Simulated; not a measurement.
# What other settings do to the phonons of SnTeS monolayer, Janus

Wanted: the effect of changed and faulty phonon settings on SnTeS monolayer, Janus.

Method: DFT LDA, scalar-relativistic, plane waves, PAW; PAW set soft_1.

Report form: the programs' logs are mostly left out.

**1. Set-up**

The cell holds 3 atoms: 1 Sn, 1 S and 1 Te. Cell: a = 3.788 Å, b = 3.788 Å, c = 30.000 Å, α = 90.0°, β = 90.0°, γ = 120.0°. Vacuum lies along c.

**2. Zone-centre response**

The cell comes from relaxations at this level that are not shown. The zone centre comes first: it holds the modes that light can see, as far as symmetry allows. No field response is asked, since the mesh shows no gap.

input.yaml reads:

```yaml
crystal:
  lattice:
    - [3.7876480571, 0.0, 0.0]
    - [-1.8938240286, 3.2801994381, 0.0]
    - [0.0, 0.0, 30.0]
  atoms:
    - { symbol: Sn, position: [0.0, 0.0, 0.3375998816] }
    - { symbol: S, position: [0.3333333333, 0.6666666667, 0.3845148346] }
    - { symbol: Te, position: [0.6666666667, 0.3333333333, 0.2745519505] }
  periodic: [true, true, false]
kpoints:
  mp_grid: { grid: [12, 12, 1] }
hamiltonian:
  xc: lda
  pseudopotentials: { kind: paw, paw: { folder: soft_1 }, xc_functional: pbe }
scf:
  occupations: { method: methfessel_paxton, width: 0.2 }
output:
  eigenvalues: true
phonons:
  method: dfpt
```

On the command line:

```console
$ dft run input.yaml --threads 8 --pin off --max-ram 16384MiB --backend cpu --events-out ev --progress --plain --runs-dir out
```

Elapsed: 44 s, on 8 threads of Arm Neoverse V2, shared host; peak memory 1.6 GiB; 5.3 min of CPU time.

Numbers from this step:

| Quantity | Value |
| --- | --- |
| gap on the k-mesh | 0 eV |
| sum-rule residual before enforcement | 5.97e-5 eV/Å² |
| point group | 3m |
| area per atom | 4.141 Å² |
| highest optical mode at the zone centre (no LO-TO term) | 300.7 cm⁻¹ |
| lowest optical zone-centre mode | 87.76 cm⁻¹ |

Patterns of degenerate modes are one choice out of their space. Modes at Γ, with each element's share of the kinetic energy:

| mode | frequency (cm⁻¹) | symmetry | Sn % | S % | Te % |
| --- | --- | --- | --- | --- | --- |
| 1 | 0.0 | acoustic | 43 | 12 | 46 |
| 2 | 0.0 | acoustic | 43 | 12 | 46 |
| 3 | 0.0 | acoustic | 43 | 12 | 46 |
| 4 | 87.8 | E | 37 | 9 | 54 |
| 5 | 87.8 | E | 37 | 9 | 54 |
| 6 | 144.6 | A1 | 36 | 10 | 54 |
| 7 | 179.4 | E | 20 | 80 | 0 |
| 8 | 179.4 | E | 20 | 80 | 0 |
| 9 | 300.7 | A1 | 21 | 79 | 0 |

Displacements in mode 5 (87.8 cm⁻¹), the largest set to 1:
```
Sn1  0.00 -0.86  0.00
S2   0.00 -0.81  0.00
Te3  0.00  1.00  0.00
```

Displacements in mode 9 (300.7 cm⁻¹), the largest set to 1:
```
Sn1  0.00  0.00 -0.27
S2   0.00  0.00  1.00
Te3  0.00  0.00  0.00
```

Before it was imposed, the acoustic sum rule was missed by 6.0e-5 eV/Å². Small misses are needed for a sound result but don't prove that mesh and cutoff are converged. The lowest optical mode is real, 87.8 cm⁻¹.

**3. Response at finite wavevector**

Stability and thermal properties need the whole zone. Linear response on a 3×3×1 q mesh gives force constants as far as a supercell of that size would.

input.yaml: that of step 2 with these lines changed.

```diff
@@ -21 +21,10 @@
   method: dfpt
+  qmesh: [3, 3, 1]
+  temperatures: { t_max: 1000, t_step: 50 }
+  qpath:
+    path:
+      - [0.0, 0.0, 0.0]
+      - [0.5, 0.0, 0.0]
+      - [0.33333333, 0.33333333, 0.0]
+      - [0.0, 0.0, 0.0]
+    npoints: 10
```

It took 2.7 min on 8 threads; peak memory 2.1 GiB.

This step gave:

```
sum-rule residual before enforcement                    : 7.85e-5 eV/Å²
lowest frequency on the path                            : -23.38 cm⁻¹
highest frequency on the path or at a solved wavevector : 300.7 cm⁻¹
lowest mode on the q mesh (acoustic modes at Γ apart)   : 34.74 cm⁻¹
```

Frequencies (cm⁻¹) solved at each irreducible wavevector; negative means imaginary. Frequencies by wavevector, by row:

| q in reciprocal lattice units | star | mode 1 | mode 2 | mode 3 | mode 4 | mode 5 | mode 6 | mode 7 | mode 8 | mode 9 |
| --- | --- | --- | --- | --- | --- | --- | --- | --- | --- | --- |
| 0 0 0 | 1 | 0 | 0 | 0 | 87.8 | 87.8 | 144.6 | 179.4 | 179.4 | 300.7 |
| 0 0.3333 0 | 6 | 34.7 | 47.2 | 89.6 | 105.2 | 131.2 | 139.1 | 180.8 | 197.6 | 268.5 |
| 0.3333 0.3333 0 | 2 | 39.1 | 87.8 | 98.2 | 123.5 | 132.9 | 142.2 | 193.4 | 224.4 | 254.1 |

Symmetry leaves 3 wavevectors to solve. The lowest mode among them, the acoustic zeros apart, lies at q = (0, 0.333, 0) and is real, 34.7 cm⁻¹. Between them the interpolated path dips to 23i cm⁻¹.

**4. Test: finite displacements in a 5×5×3 supercell**

The change under test: finite displacements in a 5×5×3 supercell. Against the base run the input also has a cap on SCF iterations.

This step: DFT LDA, scalar-relativistic, plane waves, PAW.

input.yaml: that of step 3 with these lines changed.

```diff
@@ -17,2 +17,3 @@
   occupations: { method: methfessel_paxton, width: 0.2 }
+  max_iter: 80
 output:
@@ -20,4 +21,4 @@
 phonons:
-  method: dfpt
-  qmesh: [3, 3, 1]
+  method: fd
+  supercell: [5, 5, 3]
   temperatures: { t_max: 1000, t_step: 50 }
```

Run time: 0.02 s. Hardware: 8 threads; peak memory 0.033 GiB.

The program refused the input before any cycle.

The program's message: “Error: 2 input errors — fix all and re-run
  1. invalid value for `phonons.supercell`: axis 0: the count 5 must divide kpoints.mp_grid.grid dimension 12 — the displaced supercells solve the k-mesh fol …”

The fault put into the input: a supercell that doesn't divide the k mesh.

**5. Test: a typed displacement of 0.08 Å**

The change under test: a typed displacement of 0.08 Å. A short step drowns in force noise and a long one picks up anharmonic terms. Against the base run the input also has finite displacements, to which this key belongs, in place of linear response, in a 2×2×1 supercell.

This step: DFT LDA, scalar-relativistic, plane waves, PAW; PAW set soft_1.

input.yaml: that of step 4 with these lines changed.

```diff
@@ -17,3 +17,2 @@
   occupations: { method: methfessel_paxton, width: 0.2 }
-  max_iter: 80
 output:
@@ -22,3 +21,3 @@
   method: fd
-  supercell: [5, 5, 3]
+  supercell: [2, 2, 1]
   temperatures: { t_max: 1000, t_step: 50 }
@@ -31 +30,2 @@
     npoints: 10
+  amplitude: 0.08
```

Run time: 4 min. Hardware: 8 threads; peak memory 5 GiB.

The run was cut off at the time limit after its SCF cycle had converged; no result of it is taken.

The program's message: “Warning:”

**6. Test: a typed displacement of 0.002 Å**

The change under test: a typed displacement of 0.002 Å. A short step drowns in force noise and a long one picks up anharmonic terms. Against the base run the input also has finite displacements, to which this key belongs, in place of linear response, in a 2×2×1 supercell.

input.yaml: that of step 5 with these lines changed.

```diff
@@ -30,2 +30,2 @@
     npoints: 10
-  amplitude: 0.08
+  amplitude: 0.002
```

Elapsed: 92 s, on 8 threads; peak memory 5 GiB.

This step gave:

* atoms in the supercell: 12
* sum-rule residual before enforcement: 0.01425 eV/Å²
* lowest frequency on the path: -17.34 cm⁻¹

Patterns of degenerate modes are one choice out of their space. Modes at Γ, with each element's share of the kinetic energy:

(Unchanged from step 2.)

With finite displacements and a typed displacement of 0.002 Å in place of linear response, the modes at Γ move by less than 0.1 cm⁻¹.

**7. Outcome**

- highest optical mode at the zone centre (no LO-TO term), base: 301 cm⁻¹
- lowest optical zone-centre mode, base: 87.8 cm⁻¹
- highest optical mode at the zone centre (no LO-TO term), a typed displacement of 0.002 Å: 301 cm⁻¹
- lowest optical zone-centre mode, a typed displacement of 0.002 Å: 87.8 cm⁻¹

With finite displacements in a 5×5×3 supercell the run was refused at the start: a supercell that doesn't divide the k mesh. With a typed displacement of 0.08 Å the run was stopped at its time limit after 240 s, which says nothing on the setting. With finite displacements and a typed displacement of 0.002 Å in place of linear response, the modes at Γ move by less than 0.1 cm⁻¹. With no gap, or one that is small against the smearing, the frequencies hang on the k mesh and the smearing, most of all near Kohn anomalies. In a sheet or slab the interpolated bending branch near Γ is rough, since the rotational sum rule isn't imposed. A semilocal functional can close a gap that the real compound would have, so the metallic treatment may be an artefact of the level. Spin-orbit coupling is left out, which can matter for the heavy elements here. The PAW files were made for PBE and serve the other functionals too. The starting cell was built on a prototype and not taken from a measurement. These are harmonic frequencies at zero temperature: anharmonic shifts, linewidths and thermal expansion are left out.

[Logs are printed without paths, hosts, clocks, repeated set-up lines and the standing remarks that a program may print on its own settings, such as how far it seeks lower states.]

[Hosts, paths, dates, database ids (printed as entryN), source tags and the programs' standing remarks are cut or masked in the printed files.]
